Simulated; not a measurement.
# 1T-SnSTe bilayer (AA) in a perpendicular field

Aim: how the 1T-SnSTe bilayer (AA) screens a field along its normal, and what the field does to its bands. A positive field points along +c.

Calculated with an electronic-structure code; plane-wave DFT, r2SCAN-D4, built-in PAW.

## 1. Starting point

The cell holds 6 atoms: 2 Te, 2 Sn and 2 S. Its edges and angles: a = 3.742 Å, b = 3.742 Å, c = 47.011 Å, α = 90.0°, β = 90.0°, γ = 120.0°. Regions: layer 1: 1T-SnSTe, 3 atoms (1 Te, 1 Sn and 1 S); layer 2: 1T-SnSTe, 3 atoms (1 Te, 1 Sn and 1 S). Vacuum lies along c.

## 2. Relaxation

The starting cell is a guess, so the in-plane lattice and the atoms are relaxed first, with the slab cut off from its images along the normal.

Input file input.yaml:

```yaml
crystal:
  lattice:
    - [3.7422765, 0.0, 0.0]
    - [-1.87113825, 3.240906517, 0.0]
    - [0.0, 0.0, 47.0110456967]
  atoms:
    - { symbol: Te, position: [0.6666666667, 0.3333333333, 0.4147961338] }
    - { symbol: Sn, position: [0.0, 0.0, 0.447471341] }
    - { symbol: S, position: [0.3333333333, 0.6666666667, 0.4664972354] }
    - { symbol: Te, position: [0.6666666667, 0.3333333333, 0.5335027646] }
    - { symbol: Sn, position: [0.0, 0.0, 0.5661779718] }
    - { symbol: S, position: [0.3333333333, 0.6666666667, 0.5852038662] }
  periodic: [true, true, false]
kpoints:
  mp_grid: { grid: [12, 12, 1] }
hamiltonian:
  xc: r2scan
  dispersion: d4
scf:
  occupations: { method: fermi_dirac, width: 0.05 }
  convergence: { dr2_threshold: 1.0e-09 }
relax:
  f_tol: 0.004
  max_steps: 90
  cell: {}
output:
  write_potential: true
  write_density: true
  volumetric_format: npy
```

Launch:

```sh
dft run input.yaml --threads 4 --pin off --max-ram 12288MiB --backend cpu --events-out ev --progress --plain --runs-dir out
```

Numbers of over 12 decimals in the logs are rounded to 6 here.

What it wrote:

```text
Warning: relax.cell: scf.convergence.dr2_threshold = 1e-9 eV is looser than the 1.84958116545e-10 eV advised for a relaxation that steers and ends on the stress (1e-10 eV for each atom of the cell: 6, times the square of relax.cell.stress_2d_tol = 0.05 N/m over 18.0 Å (the atoms' height at the walk's start and 5 Å past either face), 2.776e-2 GPa, over a crystal's default 0.05). What an SCF threshold leaves in a stress goes as its square root, and in the free energy as the threshold itself, and one threshold admits the most on a small cell: [figures from the program's tests cut] Set scf.convergence.dr2_threshold to 1.84958116545e-10 eV or tighter. [rest of the remark cut]
Engine: dft, aarch64-unknown-linux-gnu
Pseudopotentials: kind: paw
Pseudopotential: Te, paw, valence charge 16, recommended cutoff 500 eV (meta_gga), Te.paw
Pseudopotential: Sn, paw, valence charge 14, recommended cutoff 500 eV (meta_gga), Sn.paw
Pseudopotential: S, paw, valence charge 6, recommended cutoff 500 eV (meta_gga), S.paw
Functional definition: r2SCAN
  parameter k0 = 0.174
  parameter k1 = 0.065
  parameter a1 = 4.9479
  exchange = r2scan_x(k0 = k0, k1 = k1, a1 = a1)
  correlation = r2scan_c
Crystal: 6 atoms, lattice volume = 570.167 Å³
Basis set: ecut = 500 eV, 14391 PW (Γ), exchange–correlation on 120×120×1440 points (64 copies of the dense FFT grid, shifted against one another)
Bands: 44, of which v1, the nominal top of the filled ones, is band 36 counted from 1 (35 counted from 0)
Symmetry: 6 space group operations
Space group: P3m1 (ITA 156), of the structure as read, at distance tolerance 8.3e-5 Å
k-points: 19 of 144 (time reversal used)
Non-local potential: Te, projectors of the file, l = 0: 2, l = 1: 2, l = 2: 2, l = 3: 2
Non-local potential: Sn, projectors of the file, l = 0: 2, l = 1: 2, l = 2: 2, l = 3: 2
Non-local potential: S, projectors of the file, l = 0: 2, l = 1: 2, l = 2: 2
PAW form: soft (Blöchl's): semilocal exchange-correlation on the pseudo side does not see the compensation charge
PAW frozen core: Te, regenerated for the run's functional (the file was generated under x = pbe(κ = 0.804, μ = 0.219515), c = pbe(β = 0.066725))
PAW frozen core: Sn, regenerated for the run's functional (the file was generated under x = pbe(κ = 0.804, μ = 0.219515), c = pbe(β = 0.066725))
PAW frozen core: S, regenerated for the run's functional (the file was generated under x = pbe(κ = 0.804, μ = 0.219515), c = pbe(β = 0.066725))
PAW one-centre angular grid: Te, 590 points (default); XC on 160 Gauss nodes
PAW one-centre angular grid: Sn, 590 points (default); XC on 249 of its mesh's 2787 points in the sphere
PAW one-centre angular grid: S, 302 points (default); XC on 160 Gauss nodes
Initial density: superposition of atomic densities (neutral atoms: chi_scale 0, normalization atom), corrected by the library's trained network
Initial wavefunctions: pseudopotential atomic-orbital guess
Functional: x = r2scan, c = r2scan; τ floored in thin density (d = 2e-4 eV/Å³)
SCF iter   1: F=—  HF=-27875.217758 eV  |F-HF|=—  |Δ(HF+E_count)|=         —  Δρ=4.00e-3  dr2=1.87e-1  dr2_τ=6.29e-2  ethr=1.77e-3  ⟨swp⟩=18.4  Hψ=6680  notcnv=0  defer=12
preconditioner: auto → Resta (q_TF=auto, 1.932 Å⁻¹)  ε∞=1.7  [insulator: Δε(μ)=0.581 eV  Ē_g=10.753 eV  σ=0.050 eV  W_gap=0.99  n_scr=28 (ndim 8)  ℏωp=8.8 eV  f_vac=0.746  D(μ)=0.01/eV (n_scr^D=0)  ε∞_Penn≈1.7  vacuum switching on, ρ_ref=8.4e-3 e/Å³]
SCF iter   2: F=—  HF=-27875.413738 eV  |F-HF|=—  |Δ(HF+E_count)|=   1.96e-1  Δρ=2.72e-3  dr2=7.89e-1  dr2_τ=1.43e-3  ethr=2.60e-4  ⟨swp⟩=6.5  Hψ=2243  notcnv=0  defer=41  recentre
preconditioner: auto → LDOS  [metal: Δε(μ)=0.070 eV  Ē_g=10.693 eV  σ=0.050 eV  W_gap=0.33  n_scr=28 (ndim 8)  ℏωp=8.8 eV  f_vac=0.746  D(μ)=1.43/eV (n_scr^D=10)  β→1.0]
SCF iter   3: F=—  HF=-27875.373035 eV  |F-HF|=—  |Δ(HF+E_count)|=   4.07e-2  Δρ=2.98e-3  dr2=8.04e-2  dr2_τ=2.74e-4  ethr=2.60e-4  ⟨swp⟩=5.6  Hψ=1895  notcnv=0  defer=49
SCF iter   4: F=—  HF=-27875.371313 eV  |F-HF|=—  |Δ(HF+E_count)|=   1.72e-3  Δρ=1.92e-3  dr2=2.51e-2  dr2_τ=2.16e-4  ethr=1.12e-4  ⟨swp⟩=2.8  Hψ=1132  notcnv=0  defer=51
SCF iter   5: F=—  HF=-27875.371258 eV  |F-HF|=—  |Δ(HF+E_count)|=   5.51e-5  Δρ=9.16e-4  dr2=6.25e-3  dr2_τ=1.77e-4  ethr=3.49e-5  ⟨swp⟩=4.2  Hψ=1896  notcnv=0  defer=51
SCF iter   6: F=—  HF=-27875.370508 eV  |F-HF|=—  |Δ(HF+E_count)|=   7.50e-4  Δρ=5.34e-4  dr2=2.08e-3  dr2_τ=3.07e-5  ethr=8.69e-6  ⟨swp⟩=3.2  Hψ=1333  notcnv=0  defer=48
SCF iter   7: F=—  HF=-27875.370368 eV  |F-HF|=—  |Δ(HF+E_count)|=   1.40e-4  Δρ=1.93e-4  dr2=4.85e-4  dr2_τ=1.20e-5  ethr=2.89e-6  ⟨swp⟩=3.0  Hψ=1748  notcnv=0  defer=48
SCF iter   8: F=—  HF=-27875.370251 eV  |F-HF|=—  |Δ(HF+E_count)|=   1.17e-4  Δρ=5.29e-5  dr2=2.83e-5  dr2_τ=2.50e-7  ethr=6.73e-7  ⟨swp⟩=3.3  Hψ=1878  notcnv=0  defer=46
SCF iter   9: F=—  HF=-27875.370247 eV  |F-HF|=—  |Δ(HF+E_count)|=   3.58e-6  Δρ=2.05e-5  dr2=3.54e-6  dr2_τ=1.22e-7  ethr=3.93e-8  ⟨swp⟩=3.1  Hψ=1717  notcnv=0  defer=46
SCF iter  10: F=—  HF=-27875.370271 eV  |F-HF|=—  |Δ(HF+E_count)|=   2.36e-5  Δρ=9.42e-6  dr2=5.55e-7  dr2_τ=1.67e-8  ethr=4.91e-9  ⟨swp⟩=3.7  Hψ=1968  notcnv=0  defer=46
SCF iter  11: F=—  HF=-27875.370271 eV  |F-HF|=—  |Δ(HF+E_count)|=   1.40e-7  Δρ=1.66e-6  dr2=5.54e-8  dr2_τ=9.30e-10  ethr=7.71e-10  ⟨swp⟩=2.8  Hψ=1562  notcnv=0  defer=46
SCF iter  12: F=—  HF=-27875.370271 eV  |F-HF|=—  |Δ(HF+E_count)|=   8.75e-9  Δρ=6.01e-7  dr2=1.14e-8  dr2_τ=1.45e-10  ethr=7.70e-11  ⟨swp⟩=4.1  Hψ=2068  notcnv=0  defer=46
SCF iter  13: F=-27875.370271 eV  HF=-27875.370271 eV  |F-HF|=3.86e-10  |Δ(HF+E_count)|=  3.49e-10  Δρ=1.93e-7  dr2=5.61e-10  dr2_τ=9.94e-12  ethr=1.39e-12  ⟨swp⟩=11.5  Hψ=7194  notcnv=0
SCF 1 converged in 13 iterations: F = -27875.370271 eV  dr2 = 5.61e-10
  greatest PAW one-centre occupation: 0.997 electrons in one spin orbital (limit 2), on the Te atom at site 3 (counted from 0), in its partial waves of l = 2
relax step   1: F+E_penalty+E_count = -27875.37027078 eV  Δ(F+E_penalty+E_count) = +0.000e0 eV  max|allowed force component| = 5.816e0 eV/Å  Δτ_max = 0.0000 Å  P = +41.421 N/m  Ω = 570.167 Å³  fix = [c, alpha, beta]  reactions: c +0.000 N/m  (13 SCF iters, accepted)
Crystal: 6 atoms, lattice volume = 587.775 Å³
Basis set: ecut = 500 eV, 14655 PW (Γ), exchange–correlation on 120×120×1440 points (64 copies of the dense FFT grid, shifted against one another)
Initial density: handed on by an earlier stage of this run
Initial wavefunctions: those handed on with the density
[...]
relax step   4: F+E_penalty+E_count = -27880.38979101 eV  Δ(F+E_penalty+E_count) = -3.092e-1 eV  max|allowed force component| = 2.826e-1 eV/Å  Δτ_max = 0.1908 Å  P = +2.396 N/m  Ω = 611.075 Å³  energy of the carried Pulay correction = -1.346e-3 eV  fix = [c, alpha, beta]  reactions: c +0.000 N/m  (11 SCF iters, accepted)
[...]
relax step   5: F+E_penalty+E_count = -27880.44657167 eV  Δ(F+E_penalty+E_count) = -5.678e-2 eV  max|allowed force component| = 1.659e-1 eV/Å  Δτ_max = 0.1431 Å  P = +0.496 N/m  Ω = 615.405 Å³  energy of the carried Pulay correction = -1.483e-3 eV  fix = [c, alpha, beta]  reactions: c +0.000 N/m  (10 SCF iters, accepted)
[...]
relax step   6: F+E_penalty+E_count = -27880.45696429 eV  Δ(F+E_penalty+E_count) = -1.039e-2 eV  max|allowed force component| = 9.332e-2 eV/Å  Δτ_max = 0.1007 Å  P = -0.306 N/m  Ω = 617.507 Å³  energy of the carried Pulay correction = -1.549e-3 eV  fix = [c, alpha, beta]  reactions: c -0.000 N/m  (10 SCF iters, accepted)
[...]
relax step   7: F+E_penalty+E_count = -27880.45839739 eV  Δ(F+E_penalty+E_count) = -1.433e-3 eV  max|allowed force component| = 7.136e-2 eV/Å  Δτ_max = 0.0336 Å  P = +0.000 N/m  Ω = 614.577 Å³  energy of the carried Pulay correction = -1.457e-3 eV  fix = [c, alpha, beta]  reactions: c +0.000 N/m  (9 SCF iters, accepted)
[...]
relax step   8: F+E_penalty+E_count = -27880.45869187 eV  Δ(F+E_penalty+E_count) = -2.945e-4 eV  max|allowed force component| = 1.360e-2 eV/Å  Δτ_max = 0.0099 Å  P = -0.019 N/m  Ω = 614.971 Å³  energy of the carried Pulay correction = -1.469e-3 eV  fix = [c, alpha, beta]  reactions: c -0.000 N/m  (8 SCF iters, accepted)
[...]
relax step   9: F+E_penalty+E_count = -27880.45874292 eV  Δ(F+E_penalty+E_count) = -5.104e-5 eV  max|allowed force component| = 3.276e-3 eV/Å  Δτ_max = 0.0025 Å  P = -0.018 N/m  Ω = 614.678 Å³  energy of the carried Pulay correction = -1.460e-3 eV  fix = [c, alpha, beta]  reactions: c -0.000 N/m  (6 SCF iters, accepted)
Initial wavefunctions: pseudopotential atomic-orbital guess (no wavefunctions were taken with the density)
iter 1 solved again at ethr=2.96e-6 eV; its pass at ethr=3.10e-3 eV (dr2=2.13e-3 eV) is discarded
SCF iter   1: F=—  HF=-27880.459969 eV  |F-HF|=—  |Δ(HF+E_count)|=         —  Δρ=3.86e-5  dr2=6.08e-7  dr2_τ=3.18e-6  ethr=2.96e-6  ⟨swp⟩=4.9  Hψ=8493  notcnv=0
eigensolver tolerance schedule: the retry pair's looser diagonalisation over-reported the residual by 3504.65 of it (diagonalisation noise at an unbounded share of the residual, at the tolerance the schedule requests for it); recorded, not acted on — ethr = c·dr2/N_el stays at c = 1.0e-1
preconditioner: auto → LDOS  [metal: Δε(μ)=0.076 eV  Ē_g=9.333 eV  σ=0.050 eV  W_gap=0.32  n_scr=58 (ndim 8)  ℏωp=8.5 eV  f_vac=0.716  D(μ)=1.44/eV (n_scr^D=8)  β→1.0]
SCF iter   2: F=—  HF=-27880.460245 eV  |F-HF|=—  |Δ(HF+E_count)|=   2.76e-4  Δρ=4.20e-6  dr2=2.84e-7  dr2_τ=6.27e-9  ethr=8.45e-10  ⟨swp⟩=5.0  Hψ=2781  notcnv=0
SCF iter   3: F=—  HF=-27880.460245 eV  |F-HF|=—  |Δ(HF+E_count)|=   1.23e-7  Δρ=2.22e-6  dr2=1.21e-7  dr2_τ=1.48e-9  ethr=3.95e-10  ⟨swp⟩=2.4  Hψ=1507  notcnv=0
SCF iter   4: F=—  HF=-27880.460245 eV  |F-HF|=—  |Δ(HF+E_count)|=   2.90e-8  Δρ=6.29e-7  dr2=3.84e-9  dr2_τ=9.15e-11  ethr=1.68e-10  ⟨swp⟩=2.8  Hψ=1562  notcnv=0
SCF iter   5: F=-27880.460245 eV  HF=-27880.460245 eV  |F-HF|=3.71e-10  |Δ(HF+E_count)|=  7.64e-11  Δρ=1.90e-7  dr2=8.43e-10  dr2_τ=1.41e-11  ethr=1.39e-12  ⟨swp⟩=18.0  Hψ=7497  notcnv=0
SCF 10 converged in 5 iterations: F = -27880.460245 eV  dr2 = 8.43e-10
relax step  10: F+E_penalty+E_count = -27880.46024473 eV  Δ(F+E_penalty+E_count) = -1.502e-3 eV  max|allowed force component| = 3.071e-3 eV/Å  Δτ_max = 0.0000 Å  P = -0.012 N/m  Ω = 614.678 Å³  fix = [c, alpha, beta]  reactions: c -0.000 N/m  stress off target by 1.16e-2 N/m on what of the cell is left free  SCF on the basis re-selected at this cell (its energy is not comparable with the rows above)  (5 SCF iters)
basis re-selected at this cell: Δ(F+E_penalty+E_count) = -1.502e-3 eV, ΔP = +0.006 N/m vs the last step (what re-selecting the basis moved, of the pressure what is left beyond the Pulay correction that the steps carried, after the strain that the cell walked since its last selection, with what the two solves' SCF thresholds leave and, on support functions, any second-order correction that the steps lacked; it is no m [...]
WARN: The output density's exchange-correlation potential varies sharply where the density is thin. Do not read a vacuum level from v_tot or v_xc, or from such a field of the output density. On a cell that repeats whose density bears no net charge and no dipole along the vacuum's axis use v_es (v_loc + v_h of the components); under efield.dipole_correction with no amplitude use v_es + v_field, which holds any externa [...]
SCF converged after 5 iterations
Free energy (F): -27880.460245 eV
Harris-Foulkes:  -27880.460245 eV  (|F-HF|=3.71e-10)
Internal energy: -27880.448810 eV  (E = F + TS)
E sigma→0 (E₀):  -27880.454527 eV
Entropy (-TS):   -0.011435 eV (-1.906 meV/atom)
Fermi energy:    -5.364223 eV
--- Per-component energies (eV) ---
  E_band       = -1767.167605
  E_kinetic    = 945.689303
  E_local      = -284235.565045  (includes V_loc(G=0)·N_el)
  E_nonlocal   = -626.494696
  E_hartree    = 142132.818521
  E_xc         = -1158.609039
  E_vxc        = -615.470700  (∫ρ·V_xc dr)
  E_paw        = -18920.604788  (= ΣΔE_a)
  E_vpaw       = -1536.446183  (= ΣTr[D̂ρ^β])
  E_aug_tail   = -0.000071  (compensation charges beyond the density's cutoff)
  E_vtau       = 35.491405  (kinetic-family band-sum trace: ∫τ·v_τ [+ j·A + Jᵃ·Aᵃ] dr)
  E_ewald      = 133981.172686
  E_disp       = -0.676496  (pairwise vdW)
  E_core_change = 1.820817  (= ΣΔE_core)
  E_smearing   = -0.011435  (= −TS)
  E_closure    = -0.000000  (closes the sum)
  Σ components = -27880.460245   (vs F -27880.460245, Δ=0.00e0)
--- Forces (eV/Å), atoms counted from 1 ---
  atom   1  Te     0.00000000    -0.00000000    -0.00262329
  atom   2  Sn    -0.00000000     0.00000000     0.00259904
  atom   3  S      0.00000000    -0.00000000     0.00021013
  atom   4  Te     0.00000000    -0.00000000    -0.00307079
  atom   5  Sn    -0.00000000     0.00000000     0.00297381
  atom   6  S     -0.00000000    -0.00000000    -0.00008873
  max |Σ_I F_I| component: 1.79e-7 eV/Å
--- 2D stress c σ (N/m, compression-positive) ---
       -0.011603       0.000000       0.000000
        0.000000      -0.011603       0.000000
        0.000000       0.000000      -0.000000
  P = ½ c Tr σ = -0.0116 N/m
--- Band table (eV; the first three rows and the last of 19) ---
  k-point 0: bands = [... 32 lower, -5.3770, -5.3770, -5.2886, -5.2886, -4.8100, -4.2017, -2.1024, -1.9037, ... 4 higher]
  k-point 1: bands = [... 32 lower, -5.9845, -5.8512, -5.4597, -5.3651, -4.4028, -4.0056, -1.9684, -1.8366, ... 4 higher]
  k-point 2: bands = [... 32 lower, -7.0021, -6.5415, -5.6694, -5.5498, -4.0810, -3.8789, -2.1157, -1.8319, ... 4 higher]
  k-point 18: bands = [... 32 lower, -7.5691, -7.1254, -6.9939, -6.5684, -4.6978, -4.1816, -1.4031, -0.6801, ... 4 higher]
  the weakly bound empty levels are not read free of the cell's end (no_gap_told)
--- Relaxed structure (9 steps of the walk, 9 accepted, 1 SCFs on fresh bases) ---
  F+E_penalty+E_count = -27880.46024473 eV   max|allowed force component| = 3.071e-3 eV/Å   (the final SCF, on the basis selected at the relaxed cell)
  cell:  # Å, volume = 614.6780 Å³
    - [3.885604, 0, 0]
    - [-1.942802, 3.365032, 0]
    - [0, 0, 47.0110456967]
  atoms:
    - { symbol: Te, position: [0.666667, 0.333333, 0.398539] }
    - { symbol: Sn, position: [-9.671997972311455e-18, 0, 0.437069] }
    - { symbol: S, position: [0.333333, 0.666667, 0.467193] }
    - { symbol: Te, position: [0.666667, 0.333333, 0.534394] }
    - { symbol: Sn, position: [6.587917187205879e-18, 0, 0.573263] }
    - { symbol: S, position: [0.333333, 0.666667, 0.603191] }
```

Run time: 4.1 min. Hardware: 4 threads of Arm Neoverse V2, shared host; peak memory 2.3 GiB; 16 min of CPU time.

The steps of the relaxation:

```
step  energy less that of the first step (eV)  largest force component (eV/Å)  volume (Å³)
   1                                   0.0000                          5.8163       570.17
   2                                  -3.4984                          3.4362       587.78
   3                                  -4.7103                          1.1828       594.97
   4                                  -5.0195                          0.2826       611.07
   5                                  -5.0763                          0.1659       615.40
   6                                  -5.0867                          0.0933       617.51
   7                                  -5.0881                          0.0714       614.58
   8                                  -5.0884                          0.0136       614.97
   9                                  -5.0885                          0.0033       614.68
 10*                                  -5.0900                          0.0031       614.68
```

Relaxation steps marked * repeat the geometry before them on a plane-wave basis chosen anew for their cell, so energy and pressure can jump there.

Forces are held to the 6 operations that the run works with; a distortion that breaks them can't arise in this run.

```
cell as run  before  after  change
      a (Å)   3.742  3.886  +3.8 %
      b (Å)   3.742  3.886  +3.8 %
```

The atoms that moved most (Å, along periodic axes as changes of fractional coordinates times the final cell, across vacuum about the mean position):

```
atom     dx     dy      dz  length
  S6  0.000  0.000   0.846   0.846
 Te1  0.000  0.000  -0.764   0.764
 Sn2  0.000  0.000  -0.489   0.489
 Sn5  0.000  0.000   0.333   0.333
 Te4  0.000  0.000   0.042   0.042
  S3  0.000  0.000   0.033   0.033
```

Final coordinates:

```xyz
6
Lattice="3.8856 0.0000 0.0000 -1.9428 3.3650 0.0000 0.0000 0.0000 47.0110" Properties=species:S:1:pos:R:3
Te    1.9428    1.1217   18.7357
Sn    0.0000    0.0000   20.5471
S     0.0000    2.2434   21.9632
Te    1.9428    1.1217   25.1224
Sn    0.0000    0.0000   26.9497
S     0.0000    2.2434   28.3566
```

Numbers from this step:

```
energy at zero smearing : -27880.4545 eV
```

The lattice constant a goes from 3.742 to 3.886 Å.

[end of part 1 of 4]

[Logs are printed without paths, hosts, clocks, repeated set-up lines and the standing remarks that a program may print on its own settings, such as how far it seeks lower states.]

[Hosts, paths, dates, database ids (printed as entryN), source tags and the programs' standing remarks are cut or masked in the printed files.]

[Maps of the electrostatic potential energy from the program leave out the sawtooth potential of an applied field or a dipole correction, so their vacuum need not be flat; planar profiles and work functions include it.]
